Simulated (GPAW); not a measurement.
# Settings that the conductance of a Sn chain with one bond drawn out by 1.4 Å needs

Aim: the cheapest settings that leave the conductance of a Sn chain with one bond drawn out by 1.4 Å unchanged.

Calculated with GPAW 26.7.0; GPAW LCAO, PAW setups; Landauer transmission from Green's functions with principal layers (ASE), zero bias.

## (1) Set-up

The cell holds 10 atoms: 10 Sn. Its edges and angles: a = 9.000 Å, b = 9.000 Å, c = 28.900 Å, α = 90.0°, β = 90.0°, γ = 90.0°. Regions: left lead, 5 atoms (5 Sn); right lead, 5 atoms (5 Sn). Vacuum lies along a and b. The structure is stacked along c, and the current runs across the ab planes.

## (2) The reference run

All settings start at ordinary values; they are then varied in turn, with meshes following the cell where its length changes.

File run.py:

```python
import json
import numpy as np
from ase import Atoms
from ase.transport.calculators import TransportCalculator
from gpaw import GPAW, FermiDirac
from gpaw.lcao.tools import get_lcao_hamiltonian
from scipy.linalg import eigh

# The junction with lead layers at both ends, along the third cell vector
device = Atoms(
    ['Sn', 'Sn', 'Sn', 'Sn', 'Sn', 'Sn', 'Sn', 'Sn', 'Sn', 'Sn'],
    positions=[
        [4.50000, 4.50000, 1.37500],
        [4.50000, 4.50000, 4.12500],
        [4.50000, 4.50000, 6.87500],
        [4.50000, 4.50000, 9.62500],
        [4.50000, 4.50000, 12.37500],
        [4.50000, 4.50000, 16.52500],
        [4.50000, 4.50000, 19.27500],
        [4.50000, 4.50000, 22.02500],
        [4.50000, 4.50000, 24.77500],
        [4.50000, 4.50000, 27.52500]],
    cell=[[9.0, 0.0, 0.0], [0.0, 9.0, 0.0], [0.0, 0.0, 28.9]],
    pbc=True)

# One principal layer of the lead: the first 3 atoms of the device
lead = Atoms(
    ['Sn', 'Sn', 'Sn'],
    positions=[
        [4.50000, 4.50000, 1.37500],
        [4.50000, 4.50000, 4.12500],
        [4.50000, 4.50000, 6.87500]],
    cell=[[9.0, 0.0, 0.0], [0.0, 9.0, 0.0], [0.0, 0.0, 8.25]],
    pbc=True)

settings = dict(mode='lcao', basis='szp(dzp)', xc='LDA', h=0.2,
                occupations=FermiDirac(0.1), maxiter=250,
                mixer=dict(beta=0.1, nmaxold=8, weight=100.0),
                convergence=dict(density=0.0001))
energies = np.arange(-2, 2 + 1e-9, 0.05)
eta = 0.0001
n1, n2 = 1, 1
# k and -k transmit alike, so half of the mesh across the current serves
mesh = [(i, j) for i in range(n1) for j in range(n2) if (i, j) <= (-i % n1, -j % n2)]
weights = np.array([1 if (i, j) == (-i % n1, -j % n2) else 2 for i, j in mesh]) / (n1 * n2)


def ground_state(atoms, size, txt):
    atoms.calc = GPAW(kpts={'size': size, 'gamma': True}, symmetry={'tolerance': 1e-3}, txt=txt, **settings)
    atoms.get_potential_energy()
    return atoms.calc.get_fermi_level()


def blocks(atoms, fermi, points, nz, cells):
    """H - E_F S and S between cell 0 and the cells above it, at each point across the current."""
    kz = np.arange(nz) / nz
    calc = atoms.calc.fixed_density(kpts=[(*k, z) for k in points for z in kz], symmetry='off', txt=None)
    H, S = get_lcao_hamiltonian(calc)
    H = (H - fermi * S).reshape(len(H), len(points), nz, *S.shape[1:])
    S = S.reshape(H.shape[1:])
    phases = [np.exp(-2j * np.pi * kz * R) / nz for R in cells]
    return [(np.einsum('skzij,z->ksij', H, p), np.einsum('kzij,z->kij', S, p)) for p in phases]


def pair(a, b):
    return np.block([[a, b], [b.T.conj(), a]])


def count_channels(h, s, cells, nk=240):
    """Half the number of times that the lead's bands cross each energy, unfolded to its shortest repeat."""
    b = len(h) // cells
    bands = []
    for k in (np.arange(nk + 1) + 0.5) / nk:
        hk, sk = h[:b, :b].copy(), s[:b, :b].copy()
        for R in range(1, cells):
            phase, block = np.exp(2j * np.pi * k * R), slice(R * b, (R + 1) * b)
            hk += h[:b, block] * phase + (h[:b, block] * phase).T.conj()
            sk += s[:b, block] * phase + (s[:b, block] * phase).T.conj()
        bands.append(eigh(hk, sk, eigvals_only=True))
    below = np.array(bands)[:, :, None] < energies
    return (below[1:] != below[:-1]).sum((0, 1)) / 2


fermi_lead = ground_state(lead, (1, 1, 14), 'lead.txt')
fermi_device = ground_state(device, (1, 1, 3), 'device.txt')
T, channels, eigen, tail, misfit, shifts = [], [], [], 0.0, 0.0, []
for first in range(0, len(mesh), 1111):
    points = [(i / n1, j / n2) for i, j in mesh[first:first + 1111]]
    (H0k, S0k), (H1k, S1k), (H2k, _) = blocks(lead, fermi_lead, points, 5, range(3))
    [(Hk, Sk)] = blocks(device, fermi_device, points, 2, [0])
    tail = max(tail, abs(H2k).max())
    for H0, S0, H1, S1, H, S in zip(H0k, S0k, H1k, S1k, Hk, Sk):
        n = len(S0)
        # Shift the lead onto the potential of the device's first layer
        shift = ((H[:, 0, 0] - H0[:, 0, 0]) / S0[0, 0]).real.mean()
        shifts.append(shift)
        misfit = max(misfit, abs(H[:, :n, :n] - H0 - shift * S0).max())
        Tk, Ck, Ek = [], [], []
        for s in range(len(H)):
            t = s % len(H0)  # a lead without moments serves both spins
            h1, s1 = pair(H0[t] + shift * S0, H1[t] + shift * S1), pair(S0, S1)
            leads = dict(h1=h1, s1=s1, energies=energies, eta=eta, eta1=eta, eta2=eta)
            calc = TransportCalculator(h=H[s], s=S, eigenchannels=0, **leads)
            Tk.append(calc.get_transmission())
            Ck.append(count_channels(h1, s1, 6))
        T.append(Tk)
        channels.append(Ck)
        eigen.append(Ek)
T, channels = np.array(T), np.array(channels)
mean, open_channels = np.einsum('kse,k->se', T, weights), np.einsum('kse,k->se', channels, weights)

print(f'basis functions: device {len(S)}, principal layer {n}')
print(f'Fermi level: lead {fermi_lead:.4f} eV, device {fermi_device:.4f} eV; lead shifted by {np.mean(shifts):.4f} eV')
print(f'largest coupling past the next layer {tail:.2e} eV, largest misfit of the first layer {misfit:.3f} eV')
print('  E-E_F (eV)   ' + 'T (one spin)  channels')
for e, t, c in zip(energies, mean.T, open_channels.T):
    print(f'{e:10.3f}  ', *[f'{x:11.4e}' for x in t], *[f'{x:9.4f}' for x in c])

kT = 8.617333e-5 * 200
fine = np.linspace(energies[0], energies[-1], 4001)
both = np.exp(np.interp(fine, energies, np.log(np.maximum(mean.sum(0) * 2 / len(mean), 1e-30))))
fermi = lambda mu: 1 / (1 + np.exp(np.clip((fine - mu) / kT, -200, 200)))
slope = fermi(0) * (1 - fermi(0)) / kT
G = np.trapezoid(both * slope, fine) / 2
seebeck = -np.trapezoid(both * slope * fine, fine) / (2 * G * 200) * 1e6
print(f'conductance at 200 K: {G:.5g} G0 a cell; thermopower {seebeck:.4g} uV/K')
bias = [0.1, 0.2, 0.5, 1.0, 1.5, 2.0]
current = [38.74 * np.trapezoid(both * (fermi(V / 2) - fermi(-V / 2)), fine) for V in bias]
for V, I in zip(bias, current):
    print(f'current from the zero-bias T(E) at {V} V: {I:.5g} uA')
zero = abs(energies).argmin()
json.dump(dict(energies=energies.tolist(), T=mean.tolist(), channels=open_channels.tolist(), G=G, seebeck=seebeck,
               bias=bias, current=current, tail=tail, misfit=misfit, shift=np.mean(shifts), n_device=len(S), n_lead=n,
               fermi=[fermi_lead, fermi_device], energy=device.get_potential_energy(),
               moments=device.get_magnetic_moments().tolist(), mesh=mesh, weights=weights.tolist(),
               T_k=T[:, :, zero].tolist(), eigen=np.array(eigen[0]).tolist()), open('result.json', 'w'))
```

Run with:

```console
OMP_NUM_THREADS=1 OPENBLAS_NUM_THREADS=2 python run.py
```

Output:

```text
basis functions: device 140, principal layer 42
Fermi level: lead -3.4937 eV, device -3.4520 eV; lead shifted by -0.0050 eV
largest coupling past the next layer 3.66e-07 eV, largest misfit of the first layer 0.082 eV
  E-E_F (eV)   T (one spin)  [channel counts left out]
    -2.000    2.1512e-01
    -1.950    2.2146e-01
    -1.900    2.2745e-01
    -1.850    2.3314e-01
    -1.800    2.3856e-01
    -1.750    2.4377e-01
    -1.700    2.4878e-01
    -1.650    2.5363e-01
    -1.600    2.5834e-01
    -1.550    2.6293e-01
    -1.500    2.6741e-01
    -1.450    2.7181e-01
    -1.400    2.7613e-01
    -1.350    2.8039e-01
    -1.300    2.8460e-01
    -1.250    2.8876e-01
[...]
1.650    6.7031e-01
     1.700    6.7249e-01
     1.750    6.7442e-01
     1.800    6.7609e-01
     1.850    6.7748e-01
     1.900    6.7856e-01
     1.950    6.7930e-01
     2.000    6.7968e-01
conductance at 200 K: 0.79326 G0 a cell; thermopower -1.036 uV/K
current from the zero-bias T(E) at 0.1 V: 6.1342 uA
current from the zero-bias T(E) at 0.2 V: 12.198 uA
current from the zero-bias T(E) at 0.5 V: 29.422 uA
current from the zero-bias T(E) at 1.0 V: 53.956 uA
current from the zero-bias T(E) at 1.5 V: 74.506 uA
current from the zero-bias T(E) at 2.0 V: 93.088 uA
```

The job ended after 23 s (2 threads of Intel Xeon 6975P-C (Granite Rapids), shared host; peak memory 0.96 GiB).

This step gave:

```yaml
conductance: 0.7933 G₀
largest_coupling_past_the_next_principal_layer: 3.66e-7 eV
largest_misfit_of_the_first_principal_layer: 0.08151 eV
shift_that_aligns_the_lead: -0.004953 eV
basis_functions_of_the_junction: 140
basis_functions_of_a_principal_layer: 42
transmission_at_the_fermi_level_one_spin: 0.7959
```

One spin. Table of transmission, zone mean by energy, zero at the Fermi level:

energy (eV), transmission, zone mean and a bar from the least value:
```
    -2.00      0.215 
    -1.85      0.233 #
    -1.70      0.249 ##
    -1.60      0.258 ##
    -1.45      0.272 ###
    -1.30      0.285 ####
    -1.15      0.297 ####
    -1.05      0.305 #####
    -0.90      0.317 #####
    -0.75      0.337 ######
    -0.60      0.418 ##########
    -0.50      0.472 #############
    -0.35      0.569 ##################
    -0.20      0.691 ########################
    -0.05      0.783 #############################
     0.00      0.796 ##############################
     0.05      0.799 ##############################
     0.20      0.769 ############################
     0.35      0.718 ##########################
     0.50      0.676 ########################
     0.60      0.658 #######################
     0.75      0.642 ######################
     0.90      0.637 ######################
     1.05      0.639 ######################
     1.15      0.643 ######################
     1.30      0.651 ######################
     1.45      0.660 #######################
     1.60      0.668 #######################
     1.70      0.672 #######################
     1.85      0.677 ########################
     2.00      0.680 ########################
```

Not self-consistent under bias; the bias window is split evenly. Current through one cell, from the zero-bias transmission against bias:

```
bias (V)  current through one cell, from the zero-bias transmission (μA)
   0.100                                                            6.13
   0.200                                                            12.2
   0.500                                                            29.4
   1.000                                                            54.0
   1.500                                                            74.5
   2.000                                                            93.1
```

Couplings past the next layer reach 3.7e-7 eV, small enough to drop; the matrix elements of the cell's first layer differ from the bulk lead's by up to 0.082 eV. That layer keeps its own values in the calculation, and only beyond it is the lead taken as perfect. The Fermi levels of lead and junction count from different zeros of potential, one for each periodic cell; with both set to zero, the small remaining shift is what aligns them. By hand: G = 0.7933 × 77.48 μS = 61.5 μS, a resistance of 16.3 kΩ; at 0.1 V a linear junction would pass 6.15 μA, and the integral over the bias window gives 6.13 μA.

## (3) Varying the k-points along the lead: lead_nz = 2

The lead's own mesh along the current sets its density and potential; where the lead is aligned to the junction's end layer, a rigid shift drops out.

Changes to run.py since step 2:

```diff
@@ -83,3 +83,3 @@
 
-fermi_lead = ground_state(lead, (1, 1, 14), 'lead.txt')
+fermi_lead = ground_state(lead, (1, 1, 2), 'lead.txt')
 fermi_device = ground_state(device, (1, 1, 3), 'device.txt')
```

Output:

```text
basis functions: device 140, principal layer 42
Fermi level: lead -3.7270 eV, device -3.4520 eV; lead shifted by 0.0249 eV
largest coupling past the next layer 3.61e-07 eV, largest misfit of the first layer 0.173 eV
  E-E_F (eV)   T (one spin)  channels
    -2.000    2.0530e-01    1.0000
    -1.950    2.1330e-01    1.0000
    -1.900    2.2103e-01    1.0000
    -1.850    2.2851e-01    1.0000
    -1.800    2.3573e-01    1.0000
    -1.750    2.4270e-01    1.0000
    -1.700    2.4943e-01    1.0000
    -1.650    2.5590e-01    1.0000
    -1.600    2.6211e-01    1.0000
    -1.550    2.6807e-01    1.0000
    -1.500    2.7378e-01    1.0000
    -1.450    2.7923e-01    1.0000
    -1.400    2.8443e-01    1.0000
    -1.350    2.8938e-01    1.0000
    -1.300    2.9409e-01    1.0000
    -1.250    2.9857e-01    1.0000
[...]
1.650    6.9197e-01    3.0000
     1.700    6.8739e-01    3.0000
     1.750    6.8201e-01    3.0000
     1.800    6.7628e-01    3.0000
     1.850    6.7060e-01    3.0000
     1.900    6.6532e-01    3.0000
     1.950    6.6075e-01    3.0000
     2.000    6.5709e-01    3.0000
conductance at 200 K: 0.72675 G0 a cell; thermopower -2.627 uV/K
current from the zero-bias T(E) at 0.1 V: 5.6332 uA
current from the zero-bias T(E) at 0.2 V: 11.279 uA
current from the zero-bias T(E) at 0.5 V: 28.297 uA
current from the zero-bias T(E) at 1.0 V: 54.108 uA
current from the zero-bias T(E) at 1.5 V: 73.858 uA
current from the zero-bias T(E) at 2.0 V: 92.176 uA
```

Wall time 22 s (2 threads); peak memory 0.96 GiB.

This step gave:

- conductance: 0.7267 G₀
- thermopower: -2.627 μV/K
- largest coupling past the next principal layer: 3.61e-7 eV
- largest misfit of the first principal layer: 0.1733 eV
- shift that aligns the lead: 0.02494 eV
- transmission at the Fermi level (one spin): 0.7262
- open channels of the lead at the Fermi level (one spin): 3

One spin. Transmission, zone mean against energy, zero at the Fermi level:

```
energy (eV)  transmission, zone mean
      -2.00                    0.205
      -1.90                    0.221
      -1.80                    0.236
      -1.70                    0.249
      -1.55                    0.268
      -1.45                    0.279
      -1.35                    0.289
      -1.25                    0.299
      -1.15                    0.307
      -1.05                    0.314
      -0.90                    0.324
      -0.80                    0.331
      -0.70                    0.336
      -0.60                    0.372
      -0.50                    0.444
      -0.40                    0.585
      -0.25                    0.678
      -0.15                    0.684
      -0.05                    0.707
       0.00                    0.726
       0.05                    0.747
       0.15                    0.782
       0.20                    0.789
       0.25                    0.786
       0.40                    0.733
       0.50                    0.687
       0.60                    0.650
       0.70                    0.628
       0.80                    0.618
       0.90                    0.618
       1.05                    0.633
       1.15                    0.650
       1.25                    0.668
       1.35                    0.685
       1.45                    0.695
       1.55                    0.697
       1.70                    0.687
       1.80                    0.676
       1.90                    0.665
       2.00                    0.657
```

Crossings of the lead's bands, unfolded to its shortest repeat. The open channels, zone mean by energy, zero at the Fermi level:

```csv
energy (eV),"open channels, zone mean"
-2.000,1
-1.800,1
-1.600,1
-1.400,1
-1.200,1
-1.000,1
-0.800,1
-0.600,3
-0.400,3
-0.200,3
0.000,3
0.200,3
0.400,3
0.600,3
0.800,3
1.000,3
1.200,3
1.400,3
1.600,3
1.800,3
2.000,3
```

Not self-consistent under bias; the bias window is split evenly. The current through one cell, from the zero-bias transmission by bias:

```
bias (V)  current through one cell, from the zero-bias transmission (μA)
   0.100                                                            5.63
   0.200                                                            11.3
   0.500                                                            28.3
   1.000                                                            54.1
   1.500                                                            73.9
   2.000                                                            92.2
```

The conductance, 0.727 G₀, lies 8.4 % below that of the base run.

## (4) K-points along the lead: lead_nz = 4

Changes to run.py since step 3:

```diff
@@ -83,3 +83,3 @@
 
-fermi_lead = ground_state(lead, (1, 1, 2), 'lead.txt')
+fermi_lead = ground_state(lead, (1, 1, 4), 'lead.txt')
 fermi_device = ground_state(device, (1, 1, 3), 'device.txt')
```

Output:

```text
basis functions: device 140, principal layer 42
Fermi level: lead -3.5460 eV, device -3.4520 eV; lead shifted by -0.0892 eV
largest coupling past the next layer 3.69e-07 eV, largest misfit of the first layer 0.089 eV
  E-E_F (eV)   T (one spin)  [channel counts left out]
    -2.000    2.1643e-01
    -1.950    2.2254e-01
    -1.900    2.2829e-01
    -1.850    2.3373e-01
    -1.800    2.3892e-01
    -1.750    2.4389e-01
    -1.700    2.4868e-01
    -1.650    2.5332e-01
    -1.600    2.5784e-01
    -1.550    2.6225e-01
    -1.500    2.6658e-01
    -1.450    2.7084e-01
    -1.400    2.7505e-01
    -1.350    2.7923e-01
    -1.300    2.8338e-01
    -1.250    2.8750e-01
[...]
1.650    6.6761e-01
     1.700    6.7054e-01
     1.750    6.7333e-01
     1.800    6.7592e-01
     1.850    6.7821e-01
     1.900    6.8015e-01
     1.950    6.8163e-01
     2.000    6.8259e-01
conductance at 200 K: 0.80135 G0 a cell; thermopower -0.8445 uV/K
current from the zero-bias T(E) at 0.1 V: 6.1949 uA
current from the zero-bias T(E) at 0.2 V: 12.309 uA
current from the zero-bias T(E) at 0.5 V: 29.556 uA
current from the zero-bias T(E) at 1.0 V: 53.962 uA
current from the zero-bias T(E) at 1.5 V: 74.56 uA
current from the zero-bias T(E) at 2.0 V: 93.166 uA
```

The job ended after 22 s (2 threads; peak memory 0.96 GiB).

This step gave:

```yaml
conductance: 0.8013 G₀
largest_coupling_past_the_next_principal_layer: 3.69e-7 eV
largest_misfit_of_the_first_principal_layer: 0.08864 eV
shift_that_aligns_the_lead: -0.08925 eV
transmission_at_the_fermi_level_one_spin: 0.8044
```

One spin. Transmission, zone mean against energy, zero at the Fermi level:

energy (eV), transmission, zone mean and a bar from the least value:
```
   -2.000      0.216 
   -1.800      0.239 #
   -1.600      0.258 ##
   -1.400      0.275 ###
   -1.200      0.292 ####
   -1.000      0.308 #####
   -0.800      0.325 ######
   -0.600      0.424 ###########
   -0.400      0.529 ################
   -0.200      0.692 ########################
    0.000      0.804 ##############################
    0.050      0.806 ##############################
    0.200      0.767 ############################
    0.400      0.699 #########################
    0.600      0.659 #######################
    0.800      0.642 ######################
    1.000      0.640 ######################
    1.200      0.644 ######################
    1.400      0.653 ######################
    1.600      0.665 #######################
    1.800      0.676 #######################
    2.000      0.683 ########################
```

Not self-consistent under bias; the bias window is split evenly. The current through one cell, from the zero-bias transmission by bias:

| bias (V) | current through one cell, from the zero-bias transmission (μA) |
| --- | --- |
| 0.100 | 6.19 |
| 0.200 | 12.3 |
| 0.500 | 29.6 |
| 1.000 | 54.0 |
| 1.500 | 74.6 |
| 2.000 | 93.2 |

The conductance, 0.801 G₀, lies 1.0 % above that of the base run.

## (5) Varying the k-points along the lead: lead_nz = 8

Changes to run.py since step 4:

```diff
@@ -83,3 +83,3 @@
 
-fermi_lead = ground_state(lead, (1, 1, 4), 'lead.txt')
+fermi_lead = ground_state(lead, (1, 1, 8), 'lead.txt')
 fermi_device = ground_state(device, (1, 1, 3), 'device.txt')
```

Output:

```text
basis functions: device 140, principal layer 42
Fermi level: lead -3.4930 eV, device -3.4520 eV; lead shifted by 0.0334 eV
largest coupling past the next layer 3.65e-07 eV, largest misfit of the first layer 0.079 eV
  E-E_F (eV)   T (one spin)  [channel counts left out]
    -2.000    2.1370e-01
    -1.950    2.2029e-01
    -1.900    2.2654e-01
[...]
1.950    6.7654e-01
     2.000    6.7627e-01
conductance at 200 K: 0.78381 G0 a cell; thermopower -1.261 uV/K
current from the zero-bias T(E) at 0.1 V: 6.0631 uA
current from the zero-bias T(E) at 0.2 V: 12.069 uA
current from the zero-bias T(E) at 0.5 V: 29.266 uA
current from the zero-bias T(E) at 1.0 V: 53.959 uA
current from the zero-bias T(E) at 1.5 V: 74.456 uA
current from the zero-bias T(E) at 2.0 V: 93.007 uA
```

Run time: 22 s. Hardware: 2 threads; peak memory 0.96 GiB.

The conductance, 0.784 G₀, lies 1.2 % below that of the base run.

(Part 1 of 5 ends here.)

[Logs are printed without paths, hosts, clocks, repeated set-up lines and the standing remarks that a program may print on its own settings, such as how far it seeks lower states.]

[Hosts, paths, dates, database ids (printed as entryN), source tags and the programs' standing remarks are cut or masked in the printed files.]
